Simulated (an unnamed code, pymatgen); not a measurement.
## What cell gives these lines?

The list is the powder pattern of one crystalline phase, taken with Cu Kα (mean) X-rays, λ = 1.54184 Å. Its formula is Be2BiSb2. Its calculated density is 7.09 g/cm³.

The pattern is calculated, not measured: kinematic powder X-ray diffraction, neutral independent atoms without anomalous dispersion, Lorentz-polarisation factor of an unpolarised beam without monochromator (pymatgen; no thermal factor). Listed are lines of intensity 0.1 or more between 0° and 80°, the first 20.

```csv
2θ (°),I
17.772,10.4
20.890,4.8
26.824,88.2
32.363,15.0
32.983,100.0
38.298,38.9
42.517,5.3
44.023,1.8
49.613,11.2
51.419,57.4
55.214,4.0
55.278,13.4
58.542,2.2
59.744,0.4
62.425,12.6
62.484,16.7
64.358,10.4
65.526,4.2
65.894,13.7
69.187,8.2
```

Q: What are the crystal system, the lattice parameters and the possible space groups?

A cell with tetragonal axes accounts for every line: 1/d² = (h² + k²)/a² + l²/c². Least squares over the listed lines gives 1/a² = 0.045262 and 1/c² = 0.010037 Å⁻².

```
2θ (°)  1/d² obs  hkl  1/d² calc
17.772   0.04015  002    0.04015
20.890   0.05530  101    0.05530
26.824   0.09053  110    0.09052
32.363   0.13068  112    0.13067
32.983   0.13559  103    0.13559
38.298   0.18105  200    0.18105
42.517   0.22120  202    0.22120
44.023   0.23635  211    0.23635
49.613   0.29618  105    0.29618
51.419   0.31665  213    0.31664
55.214   0.36133  006    0.36133
55.278   0.36210  220    0.36210
58.542   0.40225  222    0.40225
59.744   0.41740  301    0.41740
62.425   0.45185  116    0.45185
62.484   0.45262  310    0.45262
64.358   0.47723  215    0.47723
65.526   0.49277  312    0.49277
65.894   0.49769  303    0.49769
69.187   0.54237  206    0.54238
```

Cell: a = 4.7004 Å, c = 9.9816 Å; volume 220.5 Å³.

All indices obey h+k+l=2n, so the lattice is body-centred (I). The space group sets no further condition on zones or rows. Absences alone leave I4, I-4, I4/m, I422, I4mm, I-4m2, I-42m and I4/mmm; intensities must choose among them.

Z = ρV/(1.6605 M) = 7.09 × 220.5/(1.6605 × 470.52) = 2.00, so Z = 2.

The structure behind the pattern is Be2BiSb2 in I4/mmm (no. 139):

| site | atom | x | y | z |
| --- | --- | --- | --- | --- |
| 2a | Bi | 0 | 0 | 0 |
| 4e | Sb | 1/2 | 1/2 | 0.1441 |
| 4d | Be | 0 | 1/2 | 1/4 |

The structure is made up (other elements in a known structure type) and was relaxed with DFT (PBE) in that symmetry; it need not be stable.

Wall times of the underlying runs (Be2BiSb2), all on 4 threads of Arm Neoverse N1, shared host:

| program | run | level | atoms | k-mesh | cutoff | wall time |
| --- | --- | --- | --- | --- | --- | --- |
| pymatgen | X-ray powder pattern | – | – | – | – | 2.1 s |
| unnamed code | cell relaxation | PBE | 5 | 9×9×9 | 420 eV | 86 s |

[Logs are printed without paths, hosts, clocks, repeated set-up lines and the standing remarks that a program may print on its own settings, such as how far it seeks lower states.]

[A formula made up here can match a known compound.]
